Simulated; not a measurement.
# NO and OH on Al(110), longbridge start, 2x2 cell: work function, bands and core levels, part 2 of 3

What would XPS and UPS show for NO and OH on Al(110), longbridge start, 2x2 cell?

DFT, PBE, plane-wave PAW, default files, scalar-relativistic.

So far, work function, upper face (eV): step 2 (the clean face) 3.95.

In doubt: the core-hole state may not be the lowest (step 5), which bears on core levels.

**4. Layer-resolved bands, DOS and potential (continued)**

A(k,E), middle over k along the path and E. Zero: Fermi level.

Ten even steps from '0' (0.02 eV⁻¹) to '9' (4.84 eV⁻¹), each cell a mean:
```
1111410000201112219400100111110100001
0000102000122121191132122001312150000
0000021122242221131122221102111110000
0000130200111102507122112111013310000
0001001211112226131713100221030410110
1120014011102251120041201121121111111
1000000000014520410041222111206000011
0000000422333004100007131001311000000
0000000344321331010012323102241000000
0000101111101411001110612332151000000
0011002000022130001111151211502100000
0011110034310010110000022252211111000
0110000400000002110000007308100011100
1000000000000002120000242622300010111
0000203000000011202224200190120000110
0112020000000000103310001632012000000
0020110000011000040000026004002210000
1110310000000000110012540000500122111
2101100000000001004453100000140011222
1002000000000000003211000000024001001
0030000000000000030000000000003400000
0320000000000110300000000000000350000
```
Columns: k along the path (Å⁻¹) from 0 to 3.75 (not evenly spaced); rows upwards: E (eV) from -7.7 to 3.49.

A(k,E), bottom over k along the path and E. Zero: Fermi level.

Ten even steps from '0' (0.01 eV⁻¹) to '9' (4.82 eV⁻¹), each cell a mean:
```
3333520110202222329611211221221111123
0001214001233221391243242111533260000
0000032354463232243233342113222310000
0000231311122213506344234311116311000
1112002311123327132724211443241521211
1331114022202451221151312342231123221
2101111111125531510031344322316100122
0000000333443014210006242112421000000
0000001344321232121123423213351110000
0000111111112411003211522442241111000
1122112111122141001111142322412101121
1112220033221111210000121262211221011
1110011410011002220000117418100112211
1100011111100002120001242522400111111
1100313000000011203334310191130001121
1123020000000000103321001513122000001
0021210000011100040000124003012310000
1111211010000000111113530000500232111
3211100101100001004443000000041112333
1102000000000000101100000000014111111
1130000000000001020000000000002411111
1320000000000120200000000000000141111
```
Columns: k along the path (Å⁻¹) from 0 to 3.75 (not evenly spaced); rows upwards: E (eV) from -7.7 to 3.49.

Peaks of A(k,E) at the labelled points: for each region the eleven nearest the zero at most, each over 6 % of that point's highest, less those above the energy where the solved bands run out; weight and spread sum the levels within three half widths or 0.3 eV, so near peaks share levels. Peaks of the spectral function, the first 40 of 176 rows:

```tsv
point	weight on	E (eV)	A (1/eV)	weight near the peak	rms spread of levels (eV)
X	total	-1.44	2.303	0.839	0.137
X	total	-1.3	2.162	0.746	0.129
X	total	-1.12	1.161	0.446	0.093
X	total	-0.6	1.216	0.273	0.086
X	total	-0.44	0.891	0.273	0.086
X	total	-0.08	2.244	1.047	0.093
X	total	0.12	5.067	1.047	0.093
X	total	0.48	7.934	1.342	0.073
X	total	0.72	1.384	1.391	0.094
X	total	1.06	5.389	1.347	0.071
X	total	1.14	4.489	1.298	0.052
X	top	-1.3	0.894	0.397	0.133
X	top	-1.12	0.535	0.185	0.097
X	top	-0.6	0.395	0.104	0.088
X	top	-0.44	0.411	0.104	0.088
X	top	-0.08	1.606	0.369	0.099
X	top	0.12	0.952	0.369	0.099
X	top	0.48	1.54	0.278	0.093
X	top	0.72	0.456	0.308	0.128
X	top	0.82	0.399	0.283	0.128
X	top	1.06	1.641	0.464	0.084
X	top	1.14	1.681	0.433	0.051
X	middle	-1.44	0.28	0.116	0.132
X	middle	-1.3	0.441	0.126	0.128
X	middle	-1.12	0.22	0.094	0.098
X	middle	-0.6	0.238	0.055	0.087
X	middle	-0.44	0.191	0.055	0.087
X	middle	-0.08	0.249	0.249	0.058
X	middle	0.12	1.494	0.249	0.058
X	middle	0.48	2.15	0.36	0.069
X	middle	0.72	0.338	0.368	0.084
X	middle	1.06	1.391	0.327	0.065
X	middle	1.14	1.028	0.319	0.051
X	bottom	-1.64	0.414	0.102	0.094
X	bottom	-1.44	0.502	0.218	0.136
X	bottom	-1.3	0.826	0.223	0.114
X	bottom	-1.12	0.406	0.167	0.082
X	bottom	-0.6	0.583	0.114	0.078
X	bottom	-0.44	0.288	0.114	0.078
X	bottom	0.12	2.618	0.428	0.053
```

The DOS has structure finer than the step of the table below, so its rows give means over 1 eV, whole bins alone (the curve runs from -24.5 to 3.58 eV). Peaks (eV: height): total -4.3: 10.4, -1.0: 10.4, 0.1: 10.9, 3.3: 13.0; Al 3p -3.2: 5.42, -2.1: 6.76, 0.1: 6.44, 3.3: 8.12; Al 3s -3.2: 2.68, 0.1: 2.95, 1.1: 2.96, 3.3: 2.67; O 2p -8.8: 3.18, -5.9: 2.15, -4.3: 3.40, -1.6: 1.32; N 2p -8.8: 0.778, -7.0: 0.830, -5.9: 1.17, -4.4: 0.661.

Table of DOS by E, zero at the Fermi level; means over each step; 7 of 8 lines; values in states/eV/cell:

```tsv
E (eV)	total	Al 3p	Al 3s	O 2p	N 2p	O 2s	H 1s
-24	0	0	0	0	0	0	0
-23	1.26	0.0764	0.0179	0.0815	0.116	0.649	0.0665
-22	0.736	0.0444	0.0104	0.0474	0.0676	0.378	0.0387
-21	0.556	0.0488	0.0168	0.0102	0.00612	0.420	0.0363
-20	1.44	0.127	0.0437	0.0266	0.0159	1.09	0.0943
-19	0	0	0	0	0	0	0
-18	0	0	0	0	0	0	0
-17	0	0	0	0	0	0	0
-16	0	0	0	0	0	0	0
-15	0	0	0	0	0	0	0
-14	0.00235	2.5e-4	1.6e-4	2.3e-4	1.9e-4	5.4e-4	4.1e-5
-13	2.00	0.209	0.139	0.197	0.164	0.461	0.0346
-12	0	0	0	0	0	0	0
-11	0.113	0.0270	0.0831	8.4e-4	1.2e-4	6.5e-4	6.1e-5
-10	1.94	0.825	1.07	0.0219	0.00450	0.00791	0.00236
-9	4.48	1.60	1.14	1.11	0.283	0.0720	0.234
-8	4.68	2.43	1.56	0.364	0.223	0.0616	0.0201
-7	6.76	2.82	1.69	1.44	0.604	0.118	0.0378
-6	8.11	3.28	1.91	1.86	0.885	0.0673	0.0144
-5	7.03	3.67	2.07	0.868	0.311	0.0173	0.00736
-4	8.07	3.96	2.24	1.46	0.265	0.0184	0.00624
-3	7.65	4.88	2.18	0.385	0.0434	0.00921	0.00671
-2	9.64	6.28	1.94	0.917	0.259	0.0147	0.0185
-1	9.26	5.59	2.20	0.705	0.423	0.0175	0.0127
0	9.17	5.41	2.46	0.379	0.433	0.0236	0.00672
1	10.8	6.89	2.74	0.208	0.220	0.0271	0.00588
2	10.6	6.93	2.43	0.107	0.116	0.0277	0.00571
3	11.6	7.40	2.38	0.0929	0.123	0.0380	0.0104
```

Simulated valence spectra by photon energy, shown to 13 eV, since a deeper line would dwarf them at some energies; the 100 % can be that line's tail at the edge; this run's widths, added to any smearing of the DOS itself: Gaussian 0.45 eV, Lorentzian 0.05 eV. Intensity against binding energy, zero at the Fermi level; values in % of the maximum within 13 eV:

```tsv
binding energy (eV)	21.2 eV	150 eV	1486.7 eV	5414.7 eV
-1.0	0.291	0.400	0.546	0.716
-0.5	0.867	1.23	1.87	2.51
0.0	16.0	23.1	37.4	50.5
0.5	31.4	44.5	67.6	90.2
1.0	44.3	57.9	74.6	96.9
1.5	51.9	65.1	67.1	82.0
2.0	42.4	60.7	71.3	88.4
2.5	25.8	46.0	68.0	87.9
3.0	18.5	37.5	66.9	90.7
3.5	20.5	37.3	66.0	91.5
4.0	51.0	64.3	72.4	95.6
4.5	84.5	92.6	75.0	93.0
5.0	37.6	49.1	66.0	89.3
5.5	55.5	60.9	62.8	81.8
6.0	99.2	97.0	71.4	86.0
6.5	86.1	91.2	71.5	85.7
7.0	72.9	77.4	67.0	81.9
7.5	41.2	47.4	54.7	71.1
8.0	21.9	31.9	50.5	68.6
8.5	40.6	46.5	52.4	68.1
9.0	64.5	62.5	44.9	53.1
9.5	7.01	12.4	26.2	37.9
10.0	3.04	9.23	28.5	43.2
10.5	1.60	5.21	18.2	28.2
11.0	0.285	0.633	1.45	2.11
11.5	-	0.418	0.594	0.722
12.0	-	0.606	0.808	0.885
12.5	-	4.44	5.87	5.92
```

Maxima picked by a test of local sharpness, so broad peaks and shoulders can be missing; peaks within 0.45 eV of a curve's cut are left out. Valence peaks, by row:

```tsv
photon energy (eV)	binding energy (eV)	height (% of the maximum within 13 eV)	main shell	its share (%)
21.2	8.85	79.63	O 2p	67.72
21.2	6.05	100	O 2p	61.33
21.2	4.35	92.1	O 2p	77.1
21.2	1.65	53.87	O 2p	63.92
150	22.55	113.5	O 2s	67.81
150	20.45	120.7	O 2s	93.34
150	13.1	98.62	N 2s	47.51
150	8.85	76.7	O 2p	67.75
150	6.1	98.08	O 2p	60.48
150	4.35	100	O 2p	68.42
150	1.7	67.61	O 2p	49.11
1487	22.55	166.9	O 2s	79.07
1487	20.45	201.5	O 2s	95.87
1487	13.1	130.4	N 2s	47.38
1487	10.1	29.07	Al 3s	87.98
1487	8.75	55.64	Al 3s	56.87
1487	6.3	72.39	Al 3s	58.81
1487	4.3	77.44	Al 3s	65.12
1487	3.2	68.08	Al 3s	76.71
1487	2.05	71.62	Al 3s	65.67
1487	0.95	74.86	Al 3s	70.84
5415	22.55	168.9	O 2s	80.86
5415	20.45	208.7	O 2s	95.82
5415	13.1	130.3	O 2s	46.88
5415	10.15	44.37	Al 3s	94.93
5415	8.55	68.29	Al 3s	82.17
5415	6.3	86.71	Al 3s	80.16
5415	4.8	94.05	Al 3s	89.32
5415	4.15	96.64	Al 3s	88.18
5415	3.25	93.74	Al 3s	91.51
5415	2.15	89.53	Al 3s	86.44
5415	0.9	97.88	Al 3s	89.02
```

The planar mean, electrostatic potential oscillates, so the rows of the table below give means over windows of 1.57 Å about each position, cut where the curve ends. Its maxima inside the range that stand out by 2 % of the span (Å: eV): 8.9: -4.20, 10.3: -4.26, 11.9: -4.14, 19.5: 4.63. Its minima: 8.2: -5.16, 9.6: -5.24, 11.0: -5.29, 12.4: -4.86.

From the Fermi level. The planar mean, electrostatic potential by z; means over each step:

z (Å), planar mean, electrostatic potential (eV) and a bar from the least value:
```
     0.79       4.05 ############################
     2.35       3.97 ############################
     3.92       3.96 ############################
     5.49       3.54 ###########################
     7.06      -1.88 #########
     8.63      -4.66 
    10.20      -4.77 
    11.77      -4.61 
    13.34      -3.86 ###
    14.91       1.06 ###################
    16.48       4.54 ##############################
    18.05       4.63 ##############################
    19.62       4.63 ##############################
    21.19       4.61 ##############################
```

The intensity has structure finer than the step of the table below, so its rows give means over 1 eV, whole bins alone (the curve runs from -24.5 to 1.38 eV). Peaks (eV: height): O K -8.8: 72.2, -6.2: 95.6, -4.3: 99.2, -1.6: 51.7; O K, E along x -8.8: 139, -4.3: 166, -1.7: 102; O K, E along y -13.1: 20.8, -6.6: 150; O K, E along z -8.8: 51.0, -6.1: 129, -4.3: 96.0, -1.1: 37.0; N K -8.8: 42.0, -6.0: 99.9, -4.4: 47.2, -1.0: 46.8.

Shapes are the site's partial DOS without matrix elements, which overweights lines from ligand s bands. The intensity by emission energy less the core level's binding energy, zero at the Fermi level; means over each step; 7 of 13 lines; values in % of the unpolarised maximum:

```tsv
emission energy less the core level's binding energy (eV)	O K	O K, E along x	O K, E along y	O K, E along z	N K	N K, E along x	N K, E along y
-24	0.140	0.0753	0.167	0.177	0.253	0.0288	0.428
-23	3.47	1.15	4.42	4.84	10.7	0.0527	19.0
-22	2.79	0.960	3.55	3.87	8.42	0.0588	15.0
-21	0.848	1.31	0.730	0.508	1.14	0.424	1.50
-20	1.14	1.88	0.934	0.595	1.47	0.624	1.84
-19	0.118	0.128	0.118	0.106	0.108	0.0646	0.131
-18	0.106	0.103	0.111	0.104	0.0866	0.0655	0.0942
-17	0.121	0.112	0.130	0.122	0.0940	0.0763	0.0939
-16	0.154	0.135	0.170	0.157	0.121	0.0929	0.115
-15	0.231	0.173	0.275	0.247	0.200	0.117	0.189
-14	1.28	0.346	1.91	1.59	1.85	0.158	1.88
-13	8.39	1.29	13.1	10.8	15.1	0.254	15.5
-12	0.784	0.518	0.976	0.857	0.768	0.327	0.713
-11	0.879	0.951	0.882	0.805	0.507	0.615	0.335
-10	3.73	5.06	2.90	3.22	1.81	2.78	0.716
-9	47.5	89.7	18.9	33.9	27.4	56.8	4.93
-8	27.5	27.5	33.8	21.2	28.9	46.6	5.77
-7	68.8	22.7	118	65.4	64.0	76.6	45.8
-6	85.9	28.9	118	111	85.6	66.4	139
-5	54.9	57.5	48.3	59.0	39.8	42.4	37.8
-4	63.9	101	27.1	63.5	26.6	41.2	15.7
-3	23.0	32.8	14.2	22.1	6.86	11.1	4.46
-2	42.4	82.4	19.9	24.9	27.1	63.4	10.3
-1	35.5	47.7	25.2	33.6	44.2	64.0	35.4
0	10.6	8.30	9.13	13.6	21.7	16.2	22.3
```

Window up to 3.6 eV. Shell moments, by row:

```tsv
element	shell	occupied states an atom	centre of occupied part (eV)	rms width of occupied part (eV)	centre up to the window's top (eV)	rms width up to the window's top (eV)
O	2s	1.707	-18.39	5.346	-17.73	6.379
O	2p	4.841	-5.626	3.402	-5.213	3.69
H	1s	0.6333	-13	6.835	-12.35	7.353
N	2s	1.47	-14.59	6.016	-13.5	7.129
N	2p	3.875	-6.281	4.825	-5.112	5.233
Al	3s	0.9712	-4.801	3.146	-2.668	4.069
Al	3p	1.922	-4.113	3.122	-1.712	3.876
```

The spectra weight each projected shell by its atomic cross section (Dirac–Hartree–Slater) and angular factor, for linear light with the analyser at 54.7° from the polarisation. Broadening, on top of any smearing of the DOS itself: a Gaussian of 0.45 eV and a Lorentzian of 0.05 eV plus 0 times the binding energy (full widths), Fermi edge at 20 K. Each atom is damped by exp[−depth/(λ cos θ)], θ = 0° from the normal, λ from the universal curve. Curves are cut 10 eV under the photon energy, above any shell that the free atom's threshold puts out of reach, or at the lower edge of the window: 11.2 eV at 21.2 eV, 24.6 eV at 150 eV, 24.6 eV at 1486.7 eV and 24.6 eV at 5414.7 eV. Dipole terms alone, which is rough above 3 keV; no background, satellites or final-state effects.

How the area divides among the shells (%):

```tsv
shell	21.2 eV	150 eV	1486.7 eV	5414.7 eV
O 2s	0.0	20.1	27.9	23.9
O 2p	62.5	37.8	5.3	1.3
H 1s	1.7	0.1	0.0	0.0
N 2s	0.0	6.9	7.4	5.8
N 2p	26.6	8.2	0.9	0.2
Al 3s	4.8	11.7	47.7	64.5
Al 3p	4.3	15.1	10.8	4.4
```

Regions along c: top from 12.9 to 19.0 Å, middle from 10.0 to 12.9 Å, bottom from 3.5 to 10.0 Å. The top region's edge passes close to a layer, so the weights are only a guide.

The largest force component on a free atom is 0.386 eV/Å, so the geometry isn't quite at rest for these settings. The starting moments died away, so the state found is non-magnetic. At the Fermi level the DOS is 10.76 states/eV a cell, and on the broadened curves Al 3p holds 59 % of the total there.

**5. Core holes**

XPS shifts tell sites apart. Each chosen atom gets a core hole in a self-consistent pass of its own. It starts from the last accepted geometry of the run before, which hadn't met its force target.

File input.yaml:

```yaml
crystal:
  lattice:
    - [8.08, 0.0, 0.0]
    - [0.0, 5.713422792, 0.0]
    - [0.0, 0.0, 22.893422792]
  atoms:
    - { symbol: O_h, position: [0.22440371, -0.23525215, 0.65649179], spin: 1.0 }
    - { symbol: H, position: [0.39167426, 0.70924543, 0.65077656] }
    - { symbol: N_h, position: [0.22923342, -0.06241268, 0.61724488], spin: 1.0 }
    - { symbol: O_h, position: [0.50812797, 0.71592426, 0.62686646], spin: 1.0 }
    - { symbol: Al, position: [0.02539134, 0.01982402, 0.57739304] }
    - { symbol: Al_h, position: [0.45431139, 0.00036265, 0.58720285] }
    - { symbol: Al_h, position: [0.00113824, 0.50812676, 0.57511562] }
    - { symbol: Al, position: [0.51543775, 0.47361312, 0.57531279] }
    - { symbol: Al, position: [0.25149418, 0.27788106, 0.51171164] }
    - { symbol: Al, position: [0.75565842, 0.23559013, 0.51907826] }
    - { symbol: Al, position: [0.24657735, 0.76416155, 0.51200666] }
    - { symbol: Al, position: [0.75634356, 0.75287392, 0.51482005] }
    - { symbol: Al_h, position: [0.0, 0.0, 0.45238805] }
    - { symbol: Al, position: [0.5, 0.0, 0.45238805] }
    - { symbol: Al, position: [0.0, 0.49999993, 0.45238805] }
    - { symbol: Al, position: [0.5, 0.49999993, 0.45238805] }
    - { symbol: Al, position: [0.25, 0.25000005, 0.38999655] }
    - { symbol: Al, position: [0.75, 0.25000005, 0.38999655] }
    - { symbol: Al, position: [0.25, 0.74999998, 0.38999655] }
    - { symbol: Al, position: [0.75, 0.74999998, 0.38999655] }
    - { symbol: Al, position: [0.0, 0.0, 0.32760501] }
    - { symbol: Al, position: [0.5, 0.0, 0.32760501] }
    - { symbol: Al, position: [0.0, 0.49999993, 0.32760501] }
    - { symbol: Al, position: [0.5, 0.49999993, 0.32760501] }
magnetization:
  spin_polarized: true
kpoints:
  mp_grid: { grid: [6, 8, 1] }
scf:
  occupations: { method: fermi_dirac, width: 0.05 }
  n_extra_bands: 18
hamiltonian:
  xc: pbe
  pseudopotentials: { kind: paw }
output:
  forces: true
  write_potential: true
  volumetric_format: []
  core_levels:
    shells: { O_h: "1s", N_h: "1s", Al_h: "2p" }
    counted_from: fermi_level
efield:
  axis: 3
  dipole_correction: true
```

The run is started by

```sh
dft run input.yaml --threads 4 --pin off --max-ram 12288MiB --backend cpu --events-out ev --progress --plain --runs-dir out
```

Elapsed: 10 min, on 4 threads of Intel Xeon Platinum 8488C (Sapphire Rapids), shared host; peak memory 3.5 GiB.

Each level is the free energy with the hole less that without it. The electron goes to the Fermi level, so the difference is a binding energy from E_F. The hole's nearest image is 5.7 Å away.

```tsv
atom	region	shell	level (eV)	shift (eV)	potential at nucleus, shift (V)	j lines (eV)	doubts
O1	adsorbate	1s	529.39	-0.89	-0.08	-	seeded moment not kept, stability check not made
N3	adsorbate	1s	396.83	-	+0.00	-	seeded moment not kept, stability check not made
O4	adsorbate	1s	530.28	+0.00	+0.00	-	seeded moment not kept, stability check not made
Al6	layer 1	2p	73.37	+0.49	+0.55	73.65 / 73.23	seeded moment not kept, stability check not made
Al7	layer 1	2p	72.89	+0.01	+0.10	73.17 / 72.75	seeded moment not kept, stability check not made
Al13	layer 3	2p	72.89	+0.00	+0.00	73.16 / 72.75	seeded moment not kept, stability check not made
```

Levels of p, d and f shells are means over their two j lines, weighted by degeneracy; the splitting comes from the atom's own solve. Shifts count from the last listed atom of each element. A higher potential at the nucleus binds core electrons more tightly, so that column is a rough initial-state shift.

The O 1s lines of the listed atoms alone (other atoms of the cell aren't counted), as Gaussians 0.5 eV wide, no depth weighting. The intensity by O 1s level; read off at these points:

```tsv
O 1s level (eV)	intensity (%)
528.40	0.00185
528.60	0.0966
528.80	2.07
529.00	18.2
529.20	66.5
529.40	99.9
529.60	62.4
529.80	23.3
530.00	42.7
530.20	92.6
530.29	99.9
530.40	86.0
530.60	33.0
530.80	5.21
531.00	0.338
531.20	0.00908
```

The Al 2p lines of the listed atoms alone (other atoms of the cell aren't counted), as Gaussians 0.3 eV wide, no depth weighting. Table of intensity by Al 2p level; read off at these points:

```tsv
Al 2p level (eV)	intensity (%)
72.20	0.00906
72.30	0.196
72.40	2.28
72.50	14.4
72.60	49.5
72.70	92.2
72.75	100.0
72.80	93.5
72.90	57.7
73.00	45.7
73.10	74.8
73.20	96.3
73.30	72.6
73.40	34.2
73.50	19.9
73.60	24.2
73.70	23.0
73.80	12.3
73.90	3.55
74.00	0.556
74.10	0.0469
74.20	0.00212
```

The starting moments have collapsed: the run ends non-magnetic.

[end of part 2 of 3]

[Logs are printed without paths, hosts, clocks, repeated set-up lines and the standing remarks that a program may print on its own settings, such as how far it seeks lower states.]

[Hosts, paths, dates, database ids (printed as entryN), source tags and the programs' standing remarks are cut or masked in the printed files.]

[Maps of the electrostatic potential energy from the program leave out the sawtooth potential of an applied field or a dipole correction, so their vacuum need not be flat; work functions include it.]
